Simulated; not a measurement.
# LiPtF3 (built on the sites of a database entry of KPdF3): phonon inputs changed

Wanted: the effect of changed and faulty phonon settings on LiPtF3 (built on the sites of a database entry of KPdF3).

Method: DFT LDA, scalar-relativistic, plane waves, PAW.

The structure was built from a prototype and need not be the compound's stable phase.

## Step 1: The structure

The structure is cubic, space group Pm-3m (No. 221). Conventional cell: a = 4.209 Å, b = 4.209 Å, c = 4.209 Å, α = 90.00°, β = 90.00°, γ = 90.00°. Nearest to Li lie 12 F at 2.98 Å. Pt has 6 F at 2.10 Å nearest. F has 2 Pt at 2.10 Å nearest. Farther neighbours and most contacts between anions are not listed.

## Step 2: Modes at Γ

The cell comes from relaxations at this level that are not shown. The zone centre comes first: it holds the modes that light can see, as far as symmetry allows. No field response is asked, since the mesh shows no gap.

Input file input.yaml:

```yaml
crystal:
  lattice:
    - [4.2088759491, 0.0, 0.0]
    - [0.0, 4.2088759491, 0.0]
    - [0.0, 0.0, 4.2088759491]
  atoms:
    - { symbol: Li, position: [0.5, 0.5, 0.5] }
    - { symbol: Pt, position: [0.0, 0.0, 0.0] }
    - { symbol: F, position: [0.0, 0.5, 0.0] }
    - { symbol: F, position: [0.0, 0.0, 0.5] }
    - { symbol: F, position: [0.5, 0.0, 0.0] }
kpoints:
  mp_grid: { grid: [8, 8, 8] }
hamiltonian:
  xc: lda
scf:
  occupations: { method: methfessel_paxton, width: 0.2 }
output:
  eigenvalues: true
phonons:
  method: dfpt
```

Launch:

```bash
$ dft run input.yaml --threads 8 --pin off --max-ram 14336MiB --backend cpu --events-out ev --progress --plain --runs-dir out
```

Numbers of over 12 decimals in the logs are rounded to 6 here.

What it wrote:

```text
zone centre: on kpoints.mp_grid the ground state, and the responses unless they are solved on pairs of k-points, stand on 125 of the mesh's 512 k-points, reduced under 8 symmetry operations, with k and −k counted as one. Each operation leaves every solved displacement unchanged or reverses it
Engine: dft, aarch64-unknown-linux-gnu
Pseudopotentials: kind: paw
Pseudopotential: Li, paw, valence charge 3, recommended cutoff 420 eV (normal), Li.paw
Pseudopotential: Pt, paw, valence charge 18, recommended cutoff 420 eV (normal), Pt.paw
Pseudopotential: F, paw, valence charge 7, recommended cutoff 420 eV (normal), F.paw
Functional definition: SPW92
  exchange = slater_x
  correlation = pw_c
Crystal: 5 atoms, lattice volume = 74.559 Å³
Basis set: ecut = 420 eV, 1419 PW (Γ), exchange–correlation on 60×60×60 points (8 copies of the dense FFT grid, shifted against one another)
Bands: 26, of which v1, the nominal top of the filled ones, is band 21 counted from 1 (20 counted from 0)
Symmetry: 48 space group operations
k-points: 125 of 512 (irreducible under 8 space group operations)
Non-local potential: Li, projectors of the file, l = 0: 3, l = 1: 2, l = 2: 1
Non-local potential: Pt, projectors of the file, l = 0: 3, l = 1: 2, l = 2: 2, l = 3: 1
Non-local potential: F, projectors of the file, l = 0: 2, l = 1: 2, l = 2: 1
PAW form: soft (Blöchl's): semilocal exchange-correlation on the pseudo side does not see the compensation charge
PAW frozen core: Pt, regenerated for the run's functional, and the local potential with it (the file was generated under x = pbe(κ = 0.804, μ = 0.219515), c = pbe(β = 0.066725))
PAW frozen core: F, regenerated for the run's functional, and the local potential with it (the file was generated under x = pbe(κ = 0.804, μ = 0.219515), c = pbe(β = 0.066725))
PAW one-centre angular grid: Li, 110 points (default); XC on 64 Gauss nodes
PAW one-centre angular grid: Pt, 590 points (default); XC on 64 Gauss nodes
PAW one-centre angular grid: F, 110 points (default); XC on 64 Gauss nodes
Initial density: superposition of atomic densities (neutral atoms: chi_scale 0, normalization atom), corrected by the library's trained network
Initial wavefunctions: pseudopotential atomic-orbital guess
Functional: x = slater, c = lda
SCF iter   1: F=—  HF=-14825.586405 eV  |F-HF|=—  |Δ(HF+E_count)|=         —  Δρ=1.60e-2  dr2=1.33e-1  ethr=1.77e-3  ⟨swp⟩=5.1  Hψ=12054  notcnv=0
preconditioner: auto → none  [metal: Δε(μ)=0.050 eV  Ē_g=12.369 eV  σ=0.200 eV  W_gap=0.20  n_scr=18 (ndim 8)  ℏωp=24.3 eV  f_vac=0.284  D(μ)=0.78/eV (n_scr^D=0)  sad-step TF]
SCF iter   2: F=—  HF=-14825.549219 eV  |F-HF|=—  |Δ(HF+E_count)|=   3.72e-2  S|Δr|=    0.00e0  Δρ=4.00e-3  dr2=9.94e-3  ethr=3.17e-4  ⟨swp⟩=2.4  Hψ=5908  notcnv=0  defer=27
SCF iter   3: F=—  HF=-14825.547305 eV  |F-HF|=—  |Δ(HF+E_count)|=   1.91e-3  S|Δr|=    0.00e0  Δρ=2.49e-3  dr2=4.83e-3  ethr=2.37e-5  ⟨swp⟩=2.1  Hψ=4892  notcnv=0  defer=28
SCF iter   4: F=—  HF=-14825.546203 eV  |F-HF|=—  |Δ(HF+E_count)|=   1.10e-3  S|Δr|=    0.00e0  Δρ=1.06e-3  dr2=4.05e-4  ethr=1.15e-5  ⟨swp⟩=2.0  Hψ=4788  notcnv=0  defer=28
SCF iter   5: F=—  HF=-14825.546112 eV  |F-HF|=—  |Δ(HF+E_count)|=   9.15e-5  S|Δr|=    0.00e0  Δρ=1.96e-4  dr2=1.31e-5  ethr=9.64e-7  ⟨swp⟩=2.8  Hψ=5784  notcnv=0  defer=28
SCF iter   6: F=—  HF=-14825.546110 eV  |F-HF|=—  |Δ(HF+E_count)|=   1.72e-6  S|Δr|=    0.00e0  Δρ=1.60e-5  dr2=8.28e-8  ethr=3.11e-8  ⟨swp⟩=2.6  Hψ=5339  notcnv=0  defer=28
SCF iter   7: F=—  HF=-14825.546108 eV  |F-HF|=—  |Δ(HF+E_count)|=   1.54e-6  S|Δr|=    0.00e0  Δρ=1.22e-6  dr2=6.54e-10  ethr=1.97e-10  ⟨swp⟩=2.0  Hψ=5844  notcnv=0  defer=25
SCF iter   8: F=—  HF=-14825.546108 eV  |F-HF|=—  |Δ(HF+E_count)|=  5.84e-10  S|Δr|=    0.00e0  Δρ=1.63e-7  dr2=1.16e-11  ethr=1.56e-12  ⟨swp⟩=2.1  Hψ=5237  notcnv=0  defer=25
SCF iter   9: F=-14825.546108 eV  HF=-14825.546108 eV  |F-HF|=3.64e-12  |Δ(HF+E_count)|=  3.64e-12  S|Δr|=    0.00e0  Δρ=2.25e-8  dr2=2.11e-13  ethr=1.00e-12  ⟨swp⟩=6.3  Hψ=12415  notcnv=0
SCF 1 converged in 9 iterations: F = -14825.546108 eV  dr2 = 2.11e-13
  greatest PAW one-centre occupation: 1.000 electrons in one spin orbital (limit 2), on the Pt atom at site 1 (counted from 0), in its partial waves of l = 0
DFPT response loops at Γ: preconditioner auto → none (partly filled bands, converged f_vac=0.275); β = 0.50; Broyden in place of MSR1
SCF converged after 9 iterations
Stability not checked: this state was not tested for a lower state beside it, because cold or Methfessel-Paxton smearing, or corrected tetrahedra, fill the levels in a way that the test cannot read (fill_not_monotonic; see scf.lower_state_search)
Free energy (F): -14825.546108 eV
Harris-Foulkes:  -14825.546108 eV  (|F-HF|=3.64e-12)
Internal energy: -14825.547969 eV  (E = F + TS)
E sigma→0 (E₀):  -14825.546574 eV
Entropy (-TS):   0.001861 eV (0.372 meV/atom)
Fermi energy:    6.382456 eV
Step filling:    the computed levels leave a gap of 0.0000 eV = 0.0 smearing widths at the electron count; against every level under it full and every level over it empty, smearing changes F+E_penalty+E_count by -1.06e-3 meV and its σ→0 estimate by -0.466 meV
--- Per-component energies (eV) ---
  E_band       = -613.805986
  E_kinetic    = 1272.099590
  E_local      = -5277.141090  (includes V_loc(G=0)·N_el)
  E_nonlocal   = 405.061196
  E_hartree    = 2053.278230
  E_xc         = -500.831064
  E_vxc        = -614.060371  (∫ρ·V_xc dr)
  E_paw        = -9758.375330  (= ΣΔE_a)
  E_vpaw       = -506.327930  (= ΣTr[D̂ρ^β])
  E_aug_tail   = 0.006159  (compensation charges beyond the density's cutoff)
  E_ewald      = -3020.449283
  E_core_change = 0.803625  (= ΣΔE_core)
  E_smearing   = 0.001861  (= −TS)
  E_closure    = 0.000000  (closes the sum)
  Σ components = -14825.546108   (vs F -14825.546108, Δ=0.00e0)
--- Band table (eV; the first three rows and the last of 125) ---
  k-point 0: bands = [... 17 lower, 3.7755, 3.7755, 3.7755, 4.8811, 4.8811, 6.1481, 11.4932, 13.2093, ... 1 higher]
  k-point 1: bands = [... 17 lower, 3.7787, 3.9538, 3.9538, 4.8830, 5.2248, 6.4201, 11.4871, 12.6457, ... 1 higher]
  k-point 2: bands = [... 17 lower, 3.7866, 4.3439, 4.3439, 4.8874, 5.6857, 7.2690, 11.0356, 12.4420, ... 1 higher]
  k-point 124: bands = [... 17 lower, 5.4606, 5.4606, 5.4606, 8.4248, 8.4248, 10.6100, 11.9914, 11.9914, ... 1 higher]
--- Phonons (Γ-DFPT): 4 representative perturbations + reference, on 125 of 512 k-points (Σ response iterations 13) ---
  k mesh reduced under 8 symmetry operations, with k and −k counted as one. Each operation leaves every solved displacement unchanged or reverses it
  ASR residual: 1.593e-5 → 0.000e0 eV/Å²; symmetrization residual: 1.538e-6 eV/Å²
  ASR residual per site (eV/Å²): 4.60e-8 1.59e-5 1.55e-5 1.55e-5 1.55e-5
  Γ frequencies (cm⁻¹): -219.85 -219.85 -219.85 0.00 0.00 0.00 77.88 77.88 77.88 139.39 139.39 139.39 509.88 509.88 509.88
  non-analytic LO–TO correction: not included (Born effective charges unavailable; polar crystals: no LO–TO splitting at Γ)
```

It took 27 s on 8 threads of Arm Neoverse N1, shared host; peak memory 0.96 GiB; 3.2 min of CPU time.

Numbers from this step:

```yaml
volume_per_atom: 14.91 Å³
gap_on_the_k_mesh: 0 eV
sum_rule_residual_before_enforcement: 1.59e-5 eV/Å²
point_group: m-3m
highest_optical_mode_at_the_zone_centre_no_lo_to_term: 509.9 cm⁻¹
lowest_optical_zone_centre_mode: -219.8 cm⁻¹
```

Patterns of degenerate modes are one choice out of their space. Modes at Γ, with each element's share of the kinetic energy (negative means imaginary):

| mode | frequency (cm⁻¹) | symmetry | Li % | Pt % | F % |
| --- | --- | --- | --- | --- | --- |
| 1 | -219.8 | T1u | 85 | 0 | 15 |
| 2 | -219.8 | T1u | 85 | 0 | 15 |
| 3 | -219.8 | T1u | 85 | 0 | 15 |
| 4 | 0.0 | acoustic | 3 | 75 | 22 |
| 5 | 0.0 | acoustic | 3 | 75 | 22 |
| 6 | 0.0 | acoustic | 3 | 75 | 22 |
| 7 | 77.9 | T2u | 0 | 0 | 100 |
| 8 | 77.9 | T2u | 0 | 0 | 100 |
| 9 | 77.9 | T2u | 0 | 0 | 100 |
| 10 | 139.4 | T1u | 12 | 15 | 73 |
| 11 | 139.4 | T1u | 12 | 15 | 73 |
| 12 | 139.4 | T1u | 12 | 15 | 73 |
| 13 | 509.9 | T1u | 0 | 10 | 90 |
| 14 | 509.9 | T1u | 0 | 10 | 90 |
| 15 | 509.9 | T1u | 0 | 10 | 90 |

Displacements in mode 3 (-219.8 cm⁻¹), the largest set to 1:
```
Li1 -0.07  0.31  1.00
Pt2  0.00  0.00  0.00
F3   0.01  0.00 -0.18
F4   0.01 -0.06  0.00
F5   0.00 -0.06 -0.18
```

Displacements in mode 7 (77.9 cm⁻¹), the largest set to 1:
```
Li1  0.00  0.00  0.00
Pt2  0.00  0.00  0.00
F3   0.35  0.00 -1.00
F4  -0.35 -0.54  0.00
F5   0.00  0.54  1.00
```

Before it was imposed, the acoustic sum rule was missed by 1.6e-5 eV/Å². Small misses are needed for a sound result but don't prove that mesh and cutoff are converged. The lowest optical mode is imaginary, 219.8i cm⁻¹, so the energy falls along it.

## Step 3: Response at finite wavevector

Stability and thermal properties need the whole zone. Linear response on a 4×4×4 q mesh gives force constants as far as a supercell of that size would.

input.yaml: that of step 2 with these lines changed.

```diff
@@ -21 +21,8 @@
   method: dfpt
+  qmesh: [4, 4, 4]
+  temperatures: { t_max: 1000, t_step: 50 }
+  qpath:
+    path:
+      - [[0.0, 0.0, 0.0], [0.0, 0.5, 0.0], [0.5, 0.5, 0.0], [0.0, 0.0, 0.0], [0.5, 0.5, 0.5], [0.0, 0.5, 0.0]]
+      - [[0.5, 0.5, 0.5], [0.5, 0.5, 0.0]]
+    npoints: 10
```

What it wrote:

```text
[...]
Crystal: 5 atoms, lattice volume = 74.559 Å³
Basis set: ecut = 420 eV, 1419 PW (Γ), exchange–correlation on 60×60×60 points (8 copies of the dense FFT grid, shifted against one another)
Bands: 26, of which v1, the nominal top of the filled ones, is band 21 counted from 1 (20 counted from 0)
Symmetry: 48 space group operations
k-points: 35 of 512
[...]
SCF iter   1: F=—  HF=-14825.586362 eV  |F-HF|=—  |Δ(HF+E_count)|=         —  Δρ=1.60e-2  dr2=1.33e-1  ethr=1.77e-3  ⟨swp⟩=5.1  Hψ=3408  notcnv=0
[...]
SCF iter   9: F=-14825.546108 eV  HF=-14825.546108 eV  |F-HF|=7.28e-12  |Δ(HF+E_count)|=  7.28e-12  S|Δr|=    0.00e0  Δρ=2.21e-8  dr2=1.98e-13  ethr=1.00e-12  ⟨swp⟩=6.3  Hψ=3486  notcnv=0
SCF 1 converged in 9 iterations: F = -14825.546108 eV  dr2 = 1.98e-13
[...]
iter 1 solved again at ethr=1.86e-7 eV; its pass at ethr=3.10e-3 eV (dr2=7.83e-5 eV) is discarded
SCF iter   1: F=—  HF=-14825.546115 eV  |F-HF|=—  |Δ(HF+E_count)|=         —  Δρ=6.54e-7  dr2=1.98e-10  ethr=1.86e-7  ⟨swp⟩=3.0  Hψ=5666  notcnv=0
eigensolver tolerance schedule: the retry pair's looser diagonalisation over-reported the residual by 395017.22 of it (diagonalisation noise at an unbounded share of the residual, at the tolerance the schedule requests for it); recorded, not acted on — ethr = c·dr2/N_el stays at c = 1.0e-1
[...]
SCF iter   2: F=—  HF=-14825.546108 eV  |F-HF|=—  |Δ(HF+E_count)|=   6.76e-6  S|Δr|=    0.00e0  Δρ=6.92e-7  dr2=2.42e-10  ethr=1.00e-12  ⟨swp⟩=3.1  Hψ=2237  notcnv=0
[...]
SCF iter   6: F=-14825.546108 eV  HF=-14825.546108 eV  |F-HF|=3.64e-12  |Δ(HF+E_count)|=  7.28e-12  S|Δr|=    0.00e0  Δρ=5.07e-8  dr2=1.17e-12  ethr=1.00e-12  ⟨swp⟩=2.0  Hψ=1787  notcnv=0
SCF 2 converged in 6 iterations: F = -14825.546108 eV  dr2 = 1.17e-12
phonons: the bands overlap, so this run is a metal and interpolates without the dipole-dipole term. If the crystal is really an insulator or semiconductor, its LO-TO splitting is missing
NSCF: frozen V_eff on 35 k-points
[...]
DFPT response loops at q = (0, 0, 0) (fractional): preconditioner auto → none (partly filled bands, converged f_vac=0.275); β = 0.50; Broyden in place of MSR1
[...]
SCF converged after 9 iterations
[...]
Free energy (F): -14825.546108 eV
[...]
Internal energy: -14825.547969 eV  (E = F + TS)
E sigma→0 (E₀):  -14825.546574 eV
Entropy (-TS):   0.001861 eV (0.372 meV/atom)
Fermi energy:    6.382456 eV
[...]
--- Band table (eV; the first three rows and the last of 35) ---
  k-point 0: bands = [... 17 lower, 3.7755, 3.7755, 3.7755, 4.8811, 4.8811, 6.1481, 11.4932, 13.2093, ... 1 higher]
  k-point 1: bands = [... 17 lower, 3.7787, 3.9538, 3.9538, 4.8830, 5.2248, 6.4201, 11.4871, 12.6457, ... 1 higher]
  k-point 2: bands = [... 17 lower, 3.7866, 4.3439, 4.3439, 4.8874, 5.6857, 7.2690, 11.0356, 12.4420, ... 1 higher]
  k-point 34: bands = [... 17 lower, 5.4606, 5.4606, 5.4606, 8.4248, 8.4248, 10.6100, 11.9914, 11.9914, ... 1 higher]
--- Phonons (Γ-DFPT): 4 representative perturbations + reference (Σ response iterations 13) ---
  ASR residual: 1.809e-5 → 0.000e0 eV/Å²; symmetrization residual: 1.114e-6 eV/Å²
  ASR residual per site (eV/Å²): 6.81e-8 1.81e-5 1.69e-5 1.69e-5 1.69e-5
[...]
--- Phonons (arbitrary-q DFPT): 10 irreducible q on the 4×4×4 mesh ---
  q = [0.0000, 0.0000, 0.0000] (star 1, of the zone-centre solve; hermiticity 1.12e-7, symmetrization 7.46e-13): -219.85 -219.85 -219.85 -0.00 -0.00 0.00 77.88 77.88 77.88 139.39 139.39 139.39 509.88 509.88 509.88
  q = [0.0000, 0.0000, 0.2500] (star 6, 9 solved perturbations in 1560 linear systems a pass and spin channel, the states on 200 of 512 k-point pairs; hermiticity 1.68e-7, symmetrization 1.49e-13): -215.81 -215.81 -161.23 -32.96 -32.96 47.30 47.30 81.93 83.06 120.69 120.69 157.81 395.26 509.67 509.67
[...]
q = [0.0000, 0.2500, -0.5000] (star 12, 15 solved perturbations on 200 of 512 k-point pairs; hermiticity 2.04e-7, symmetrization 6.35e-13): -205.96 -199.66 -153.92 -103.61 -96.04 -67.16 46.87 65.67 76.98 112.22 169.02 206.05 211.40 401.06 509.14
[...]
sum rule: each row above includes the acoustic sum rule's correction from the zone centre's row sums; it moved no ω² by more than (0.49 cm⁻¹)²
  mesh force constants: q→R imaginary residual 3.25e-19; ASR residual 1.809e-5 → 0.000e0 eV/Å²; symmetrization residual 1.066e-14 eV/Å²
  interpolated dispersion: 62 rows × 15 modes
  density of states and harmonic sums: on the 16×16×16 q-mesh, interpolated from the force constants of a 4×4×4 supercell (no non-analytic term)
  largest difference from the sums on the solved wave vectors: F 3.49e-2 eV, S 4.46e-5 and C_V 9.70e-6 eV/K
  zero-point energy: 0.112999 eV/cell   skipped modes (ω ≤ 0): 959, of them read as no rigid motion or as one in doubt: 956 (5.840e0 modes/cell left out, lowest -225.36 cm⁻¹)   left out of the sums: 3.89e-1 of the cell's modes: C_V's classical limit lies that fraction below 3 k_B per atom; for a crystal, a wire or a layer, F and S can be off by more, and a phonons.interpolated_qmesh denser along its periods is the remedy for the sampling
```

It took 11 min on 8 threads; peak memory 2.3 GiB; 86 min of CPU time.

This step gave:

* sum-rule residual before enforcement: 1.81e-5 eV/Å²
* lowest frequency on the path: -225.4 cm⁻¹
* highest frequency on the path or at a solved wavevector: 509.9 cm⁻¹
* lowest mode on the q mesh (acoustic modes at Γ apart): -225.4 cm⁻¹

Frequencies (cm⁻¹) solved at each irreducible wavevector; negative means imaginary. Frequencies by wavevector, by row:

| q in reciprocal lattice units | star | mode 1 | mode 2 | mode 3 | mode 4 | mode 13 | mode 14 | mode 15 |
| --- | --- | --- | --- | --- | --- | --- | --- | --- |
| 0 0 0 | 1 | -219.8 | -219.8 | -219.8 | 0 | 509.9 | 509.9 | 509.9 |
| 0 0 0.25 | 6 | -215.8 | -215.8 | -161.2 | -33 | 395.3 | 509.7 | 509.7 |
| 0 0 -0.5 | 3 | -213.1 | -213.1 | -77.4 | -77.4 | 232.4 | 509.3 | 509.3 |
| 0 0.25 0.25 | 12 | -210.7 | -204.3 | -159.5 | -61.1 | 350.6 | 424.3 | 509.5 |
| 0 0.25 -0.5 | 12 | -206 | -199.7 | -153.9 | -103.6 | 211.4 | 401.1 | 509.1 |
| 0 -0.5 -0.5 | 3 | -196.7 | -186.7 | -186.7 | -134.2 | 212.4 | 282.6 | 508.8 |
| 0.25 0.25 0.25 | 8 | -210.8 | -210.8 | -160 | -72.8 | 350.5 | 350.5 | 447.1 |
| 0.25 0.25 -0.5 | 12 | -217.8 | -194.7 | -187.2 | -117.2 | 202.8 | 343.8 | 437.4 |
| 0.25 -0.5 -0.5 | 6 | -214.3 | -208.8 | -208.8 | -134.4 | 199.6 | 234.8 | 418 |
| -0.5 -0.5 -0.5 | 1 | -225.4 | -225.4 | -225.4 | -134.7 | 179.4 | 179.4 | 365.7 |

Symmetry leaves 10 wavevectors to solve. The lowest mode among them, the acoustic zeros apart, lies at q = (-0.5, -0.5, -0.5) and is imaginary, 225.4i cm⁻¹, so the energy falls along it.

## Step 4: Test: finite displacements in the unit cell alone

The change under test: finite displacements in the unit cell alone. Against the base run the input also has a cap on SCF iterations.

input.yaml, the sections that differ from step 3:

```yaml
scf:
  occupations: { method: methfessel_paxton, width: 0.2 }
  max_iter: 50
phonons:
  method: fd
# crystal, kpoints, hamiltonian, output: as in step 3
```

What it wrote:

```text
Error: invalid value for `phonons.supercell`: required by the finite-displacement method on a deck with neither qmesh nor qpoints — the diagonal repeat sets the real-space truncation of the force constants; set supercell: [n1, n2, n3], or qmesh: [n1, n2, n3] to solve the wavevectors of that mesh each in its own smallest supercell, or method: dfpt for the supercell-free response
```

Wall time 0.03 s (8 threads); peak memory 0.031 GiB.

The input was rejected at the start.

The program's message: “Error: invalid value for `phonons.supercell`: required by the finite-displacement method on a deck with neither qmesh nor qpoints — the diagonal repeat sets the real-space truncation of the force cons …”

The fault put into the input: finite displacements without a supercell.

(Part 1 of 2 ends here.)

[Logs are printed without paths, hosts, clocks, repeated set-up lines and the standing remarks that a program may print on its own settings, such as how far it seeks lower states.]

[Hosts, paths, dates, database ids (printed as entryN), source tags and the programs' standing remarks are cut or masked in the printed files.]
